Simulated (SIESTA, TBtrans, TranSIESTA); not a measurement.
# 3 layers of LiF(001) between Ag(100) leads (relaxed at zero bias, lead layers held): electron transport, part 2 of 2

Aim: how much does the transmission of 3 layers of LiF(001) between Ag(100) leads (relaxed at zero bias, lead layers held) hang on the level of theory, and what does each level cost? The current runs along the third cell vector; the first and last atoms are layers of the leads.

SIESTA 5.4.2, TranSIESTA 5.4.2 and TBtrans 5.4.2; PBE, numerical atomic orbitals (DZP), PseudoDojo norm-conserving files converted to PSML; other levels are named step by step (the session's first sound run).

So far, conductance (G₀): step 6 (T(E) at 0 V) 6.1e-5. Also open channels of the lead: step 6 0.904.

**8. T(E) at 0 V (run 2)**

This step: PBE, numerical atomic orbitals (SZP), PseudoDojo norm-conserving files converted to PSML; Hamiltonian of the periodic cell between leads' self-energies (TBtrans 5.4.2).

The input, TBT.fdf:

```
TS.Voltage 0 eV
TBT.HS DEV.TSHS
%block TBT.k
  18 0 0 0.0
  0 18 0 0.0
  0 0 1 0.0
%endblock TBT.k
%block TBT.Contour.line
  from -0.62 eV to 0.62 eV
  delta 0.04 eV
  method mid-rule
%endblock TBT.Contour.line
TBT.T.Bulk true
TBT.DOS.Gf true
TBT.T.Eig 0
TBT.Elecs.Eta 0.0001 eV
%include DEV.fdf
```

Command:

```console
> OMP_NUM_THREADS=1 mpirun -n 4 tbtrans TBT.fdf > szp.tbt0.out
```

It took 22 s on 4 MPI ranks of Arm Neoverse V2, shared host; peak memory 0.19 GiB.

One spin. Table of transmission by energy, zero at the Fermi level:

energy (eV), transmission and a bar from the least value:
```
   -0.600    0.00006 
   -0.560    0.00006 
   -0.480    0.00006 #
   -0.440    0.00006 #
   -0.360    0.00007 ##
   -0.320    0.00007 ###
   -0.240    0.00007 ####
   -0.200    0.00007 #####
   -0.160    0.00007 #####
   -0.080    0.00007 #######
   -0.040    0.00007 ######
    0.000    0.00007 #######
    0.040    0.00007 ########
    0.080    0.00007 ##########
    0.160    0.00007 ############
    0.200    0.00008 ##############
    0.240    0.00008 ################
    0.320    0.00008 ####################
    0.360    0.00008 #######################
    0.400    0.00008 #########################
    0.440    0.00008 ####################
    0.480    0.00008 ######################
    0.560    0.00009 ##########################
    0.600    0.00009 ##############################
```

The conductance is 7.0e-5 G0, 15 % over that of the case periodic cell. Per area that is a resistance of 15.9 Ω µm².

**9. Self-consistent junction, 0 V, case functional LDA, periodic cell**

This step: LDA, numerical atomic orbitals (DZP), PseudoDojo norm-conserving files converted to PSML; periodic run of the junction (SIESTA 5.4.2).

Changed here: functional LDA, periodic cell. The functional moves the levels of the channel against the Fermi level. The electrode was run again at this level first.

The input, DEV.fdf:

```
SystemLabel DEV
NumberOfAtoms 19
NumberOfSpecies 3
%block ChemicalSpeciesLabel
  1 47 Ag
  2 9 F
  3 3 Li
%endblock ChemicalSpeciesLabel
LatticeConstant 1.0 Ang
%block LatticeVectors
  2.934493 0.000000 0.000000
  0.000000 2.934493 0.000000
  0.000000 0.000000 34.400000
%endblock LatticeVectors
AtomicCoordinatesFormat Ang
%block AtomicCoordinatesAndAtomicSpecies
  0.000000 0.000000 1.037500 1
  1.467247 1.467247 3.112500 1
  0.000000 0.000000 5.187500 1
  1.467247 1.467247 7.262500 1
  0.000000 0.000000 9.366077 1
  1.467247 1.467247 11.380428 1
  1.467247 1.467247 14.134349 2
  -0.000000 -0.000000 14.139501 3
  0.000000 0.000000 16.162183 2
  1.467247 1.467247 16.162270 3
  1.467247 1.467247 18.191586 2
  0.000000 0.000000 18.185636 3
  1.467247 1.467247 20.944705 1
  0.000000 0.000000 22.959922 1
  1.467247 1.467247 25.064441 1
  0.000000 0.000000 27.137500 1
  1.467247 1.467247 29.212500 1
  0.000000 0.000000 31.287500 1
  1.467247 1.467247 33.362500 1
%endblock AtomicCoordinatesAndAtomicSpecies
XC.Functional LDA
XC.Authors PW92
PAO.BasisSize DZP
PAO.EnergyShift 0.01 Ry
PAO.SplitNorm 0.15
Mesh.Cutoff 300 Ry
ElectronicTemperature 300 K
Spin non-polarized
MaxSCFIterations 200
SCF.MustConverge true
SCF.DM.Tolerance 0.0001
SCF.H.Tolerance 0.001 eV
SCF.Mixer.Method Pulay
SCF.Mixer.Weight 0.05
SCF.Mixer.History 10
WriteMullikenPop 1
PAO.Polarization.NonPerturbative true
%block kgrid.MonkhorstPack
  10 0 0 0.0
  0 10 0 0.0
  0 0 2 0.0
%endblock kgrid.MonkhorstPack
%block TS.Elecs
  Left
  Right
%endblock TS.Elecs
%block TS.Elec.Left
  HS ELEC.TSHS
  DM-init bulk
  chemical-potential Left
  semi-inf-direction -A3
  electrode-position 1
  bulk true
  Eta 0.0001 eV
  Out-of-core true
  tbt.Out-of-core false
%endblock TS.Elec.Left
%block TS.Elec.Right
  HS ELEC.TSHS
  DM-init bulk
  chemical-potential Right
  semi-inf-direction +A3
  electrode-position end -1
  bulk true
  Eta 0.0001 eV
  Out-of-core true
  tbt.Out-of-core false
%endblock TS.Elec.Right
%block TS.ChemPots
  Left
  Right
%endblock TS.ChemPots
%block TS.ChemPot.Left
  mu V/2
  contour.eq
    begin
      C-Left
      T-Left
    end
%endblock TS.ChemPot.Left
%block TS.Contour.C-Left
  part circle
  from -110.0 eV + V/2 to -10 kT + V/2
  points 40
  method g-legendre
%endblock TS.Contour.C-Left
%block TS.Contour.T-Left
  part tail
  from prev to inf
  points 10
  method g-fermi
%endblock TS.Contour.T-Left
%block TS.ChemPot.Right
  mu -V/2
  contour.eq
    begin
      C-Right
      T-Right
    end
%endblock TS.ChemPot.Right
%block TS.Contour.C-Right
  part circle
  from -110.0 eV - V/2 to -10 kT - V/2
  points 40
  method g-legendre
%endblock TS.Contour.C-Right
%block TS.Contour.T-Right
  part tail
  from prev to inf
  points 10
  method g-fermi
%endblock TS.Contour.T-Right
TS.Elecs.Neglect.Principal true
TS.Contours.Eq.Pole 2.5 eV
%block TS.Contours.nEq
  neq
%endblock TS.Contours.nEq
%block TS.Contour.nEq.neq
  part line
  from -|V|/2 - 5 kT to |V|/2 + 5 kT
  delta 0.02 eV
  method mid-rule
%endblock TS.Contour.nEq.neq
Diag.ParallelOverK true
SaveElectrostaticPotential true
DM.UseSaveDM true
SolutionMethod diagon
TS.HS.Save true
```

Command:

```console
> OMP_NUM_THREADS=1 mpirun -n 4 siesta DEV.fdf > lda.scf0.out
```

Run time: 93 s. Hardware: 4 MPI ranks; peak memory 1 GiB.

Counted from each run's Fermi level, the end layer's on-site energies lie 0.0079 eV from those of the bulk electrode, a small step on average. The largest force on an atom between the electrode layers is 0.38 eV/Å.

**10. Transmission at zero bias**

This step: LDA, numerical atomic orbitals (DZP), PseudoDojo norm-conserving files converted to PSML; Hamiltonian of the periodic cell between leads' self-energies (TBtrans 5.4.2).

TBT.fdf is that of step 8.

Command:

```console
> OMP_NUM_THREADS=1 mpirun -n 4 tbtrans TBT.fdf > lda.tbt0.out
```

Elapsed: 57 s, on 4 MPI ranks; peak memory 0.2 GiB.

One spin. Table of transmission by energy, zero at the Fermi level:

| energy (eV) | transmission |
| --- | --- |
| -0.600 | 3.0e-4 |
| -0.560 | 2.8e-4 |
| -0.520 | 2.7e-4 |
| -0.480 | 2.6e-4 |
| -0.440 | 2.4e-4 |
| -0.400 | 2.2e-4 |
| -0.360 | 2.1e-4 |
| -0.320 | 1.9e-4 |
| -0.280 | 1.7e-4 |
| -0.240 | 1.6e-4 |
| -0.200 | 1.4e-4 |
| -0.160 | 1.3e-4 |
| -0.120 | 1.2e-4 |
| -0.080 | 1.1e-4 |
| -0.040 | 1.0e-4 |
| 0.000 | 9.4e-5 |
| 0.040 | 8.8e-5 |
| 0.080 | 8.2e-5 |
| 0.120 | 7.8e-5 |
| 0.160 | 7.4e-5 |
| 0.200 | 7.2e-5 |
| 0.240 | 7.0e-5 |
| 0.280 | 6.9e-5 |
| 0.320 | 7.1e-5 |
| 0.360 | 7.8e-5 |
| 0.400 | 1.2e-4 |
| 0.440 | 2.6e-4 |
| 0.480 | 6.9e-5 |
| 0.520 | 5.6e-5 |
| 0.560 | 5.4e-5 |
| 0.600 | 5.5e-5 |

The conductance is 9.5e-5 G0, 1.6 times that of the case periodic cell. The thermopower is positive, since T(E) falls through the Fermi level. The layers next to the electrodes carry up to 14 times the density of states of their neighbours, as a mean over the energy window, which a clean join to the bulk electrodes would not give, so these densities of states aren't the junction's own. In two junctions of this kind that were run again with their own Hamiltonian in the electrode layers, the excess vanished and the conductance moved by 4 and 5 % (one of them with a smaller broadening too); single k-points can move more. By hand: Mott's formula S = −(π²k²T/3e) d ln T/dE has the factor 7.33 µV/K × eV at 300 K; T(−0.05 eV) = 1.03e-4 and T(+0.05 eV) = 8.64e-5 give a slope of -1.78 per eV and S ≈ 13.1 µV/K, against 13.2 from the full integral. Per area that is a resistance of 11.7 Ω µm².

**11. Self-consistent junction, 0 V (run 2)**

This step: PBE, numerical atomic orbitals (DZP), PseudoDojo norm-conserving files converted to PSML; periodic run of the junction (SIESTA 5.4.2).

 The transverse mesh named in this case acts in the transmission step alone.

Edit DEV.fdf of step 9 so:

```diff
@@ -36,4 +36,4 @@
 %endblock AtomicCoordinatesAndAtomicSpecies
-XC.Functional LDA
-XC.Authors PW92
+XC.Functional GGA
+XC.Authors PBE
 PAO.BasisSize DZP
```

Command:

```console
> OMP_NUM_THREADS=1 mpirun -n 4 siesta DEV.fdf > dense.scf0.out
```

Run time: 89 s. Hardware: 4 MPI ranks; peak memory 1 GiB.

Counted from each run's Fermi level, the end layer's on-site energies lie 0.0078 eV from those of the bulk electrode, a small step on average.

**12. Transmission at zero bias**

This step: PBE, numerical atomic orbitals (DZP), PseudoDojo norm-conserving files converted to PSML; Hamiltonian of the periodic cell between leads' self-energies (TBtrans 5.4.2).

Edit TBT.fdf of step 10 so:

```diff
@@ -3,4 +3,4 @@
 %block TBT.k
-  18 0 0 0.0
-  0 18 0 0.0
+  36 0 0 0.0
+  0 36 0 0.0
   0 0 1 0.0
```

Command:

```console
> OMP_NUM_THREADS=1 mpirun -n 4 tbtrans TBT.fdf > dense.tbt0.out
```

It took 3.8 min on 4 MPI ranks; peak memory 0.21 GiB.

One spin. Table of transmission by energy, zero at the Fermi level:

| energy (eV) | transmission |
| --- | --- |
| -0.600 | 8.4e-5 |
| -0.560 | 8.3e-5 |
| -0.520 | 8.2e-5 |
| -0.480 | 8.0e-5 |
| -0.440 | 7.9e-5 |
| -0.400 | 7.7e-5 |
| -0.360 | 7.6e-5 |
| -0.320 | 7.4e-5 |
| -0.280 | 7.3e-5 |
| -0.240 | 7.1e-5 |
| -0.200 | 7.0e-5 |
| -0.160 | 6.8e-5 |
| -0.120 | 6.7e-5 |
| -0.080 | 6.6e-5 |
| -0.040 | 6.5e-5 |
| 0.000 | 6.4e-5 |
| 0.040 | 6.3e-5 |
| 0.080 | 6.3e-5 |
| 0.120 | 6.2e-5 |
| 0.160 | 6.2e-5 |
| 0.200 | 9.3e-5 |
| 0.240 | 6.2e-5 |
| 0.280 | 6.3e-5 |
| 0.320 | 6.6e-5 |
| 0.360 | 6.9e-5 |
| 0.400 | 7.3e-5 |
| 0.440 | 7.8e-5 |
| 0.480 | 9.3e-5 |
| 0.520 | 1.4e-4 |
| 0.560 | 7.8e-5 |
| 0.600 | 6.8e-5 |

The conductance is 6.4e-5 G0, 5.7 % over that of the case periodic cell. The thermopower is positive, since T(E) falls through the Fermi level. The layers next to the electrodes carry up to 36 times the density of states of their neighbours, as a mean over the energy window, which a clean join to the bulk electrodes would not give, so these densities of states aren't the junction's own. In two junctions of this kind that were run again with their own Hamiltonian in the electrode layers, the excess vanished and the conductance moved by 4 and 5 % (one of them with a smaller broadening too); single k-points can move more. Per area that is a resistance of 17.3 Ω µm².

**13. Levels compared**

This step: transmission of one junction over levels of basis, functional and code, with cost (SIESTA post-processed).

The levels are set side by side. They share one geometry, unless a row names other leads, so they differ by the settings that each row names.

Times from shared hosts. Ladder, by row:

| level | program | T at E_F, sum over listed spins | conductance (G0) | r.m.s. of T(E) from the first row | core-minutes, all zero-bias steps |
| --- | --- | --- | --- | --- | --- |
| periodic cell | TBtrans | 6.05e-5 | 6.06e-5 | 0 | 10.66 |
| basis SZP, periodic cell | TBtrans | 6.95e-5 | 6.97e-5 | 2.02e-5 | 4.83 |
| functional LDA, periodic cell | TBtrans | 9.39e-5 | 9.47e-5 | 9.89e-5 | 10.88 |
| periodic cell, transverse k mesh 36×36 | TBtrans | 6.39e-5 | 6.41e-5 | 2.00e-5 | 22.05 |

1e-10 stands for smaller values and for energies where a level's lead has no channel. Table of transmission by energy, zero at the Fermi level:

| energy (eV) | periodic cell | basis SZP, periodic cell | functional LDA, periodic cell | periodic cell, transverse k mesh … |
| --- | --- | --- | --- | --- |
| -0.600 | 8.9e-5 | 6.3e-5 | 3.0e-4 | 8.4e-5 |
| -0.520 | 8.7e-5 | 6.4e-5 | 2.7e-4 | 8.2e-5 |
| -0.480 | 8.5e-5 | 6.4e-5 | 2.6e-4 | 8.0e-5 |
| -0.440 | 8.3e-5 | 6.4e-5 | 2.4e-4 | 7.9e-5 |
| -0.360 | 7.8e-5 | 6.5e-5 | 2.1e-4 | 7.6e-5 |
| -0.280 | 7.4e-5 | 6.6e-5 | 1.7e-4 | 7.3e-5 |
| -0.240 | 7.1e-5 | 6.7e-5 | 1.6e-4 | 7.1e-5 |
| -0.200 | 6.9e-5 | 6.7e-5 | 1.4e-4 | 7.0e-5 |
| -0.120 | 6.5e-5 | 6.9e-5 | 1.2e-4 | 6.7e-5 |
| -0.040 | 6.2e-5 | 6.9e-5 | 1.0e-4 | 6.5e-5 |
| 0.000 | 6.0e-5 | 6.9e-5 | 9.4e-5 | 6.4e-5 |
| 0.040 | 5.9e-5 | 7.0e-5 | 8.8e-5 | 6.3e-5 |
| 0.120 | 5.7e-5 | 7.2e-5 | 7.8e-5 | 6.2e-5 |
| 0.200 | 5.6e-5 | 7.5e-5 | 7.2e-5 | 9.3e-5 |
| 0.240 | 5.6e-5 | 7.7e-5 | 7.0e-5 | 6.2e-5 |
| 0.280 | 5.5e-5 | 7.8e-5 | 6.9e-5 | 6.3e-5 |
| 0.360 | 5.5e-5 | 8.3e-5 | 7.8e-5 | 6.9e-5 |
| 0.440 | 5.2e-5 | 8.0e-5 | 2.6e-4 | 7.8e-5 |
| 0.480 | 5.2e-5 | 8.2e-5 | 6.9e-5 | 9.3e-5 |
| 0.520 | 5.3e-5 | 8.3e-5 | 5.6e-5 | 1.4e-4 |
| 0.600 | 5.5e-5 | 8.9e-5 | 5.5e-5 | 6.8e-5 |

**14. Summary of results**

```
conductance, periodic cell                                                           : 6.1e-5 G₀
conductance, basis SZP, periodic cell                                                : 7.0e-5 G₀
conductance, functional LDA, periodic cell                                           : 9.5e-5 G₀
conductance, periodic cell, transverse k mesh 36×36                                  : 6.4e-5 G₀
largest force component left on a free atom in the relaxation shown, at its settings : 0.0706 eV/Å
```

In words: The conductance is 6.1e-5 G0 by periodic cell and spans 6.1e-5 (periodic cell) to 9.5e-5 G0 (functional LDA, periodic cell) over the 4 levels of the ladder counted here; side tests aren't counted. So the choice matters moderately. In the case periodic cell the junction passes 0.0067 % of what the lead's channels allow, which is tunnelling. Among rungs that give a conductance the cost spans 4.8 to 22 core-minutes on shared hosts, where costs within about 30 % count as alike and the number of cycles enters too; among the ladder's rungs the cheapest within 10 % of the conductance by periodic cell is periodic cell, a match at the Fermi level that need not hold over the whole curve. T(E) is not on one transverse mesh throughout (18×18 and 36×36), so differences between cases hold the meshes' errors too. The join to the bulk electrodes is poor in 3 of the transmission runs shown, as the density of states beside them shows, so differences of a few per cent between cases aren't significant. The barrier is strained to the lead's lattice, with one termination and registry; semilocal functionals give it too small a gap. Of the session's 16 records, 4 are not shown: repeated electrode runs and relaxations, cycles of the same form as earlier ones, some side tests of settings, or summaries that rest on unsound runs.

[Logs are printed without paths, hosts, clocks, repeated set-up lines and the standing remarks that a program may print on its own settings, such as how far it seeks lower states.]

[Hosts, paths, dates, database ids (printed as entryN), source tags and the programs' standing remarks are cut or masked in the printed files.]
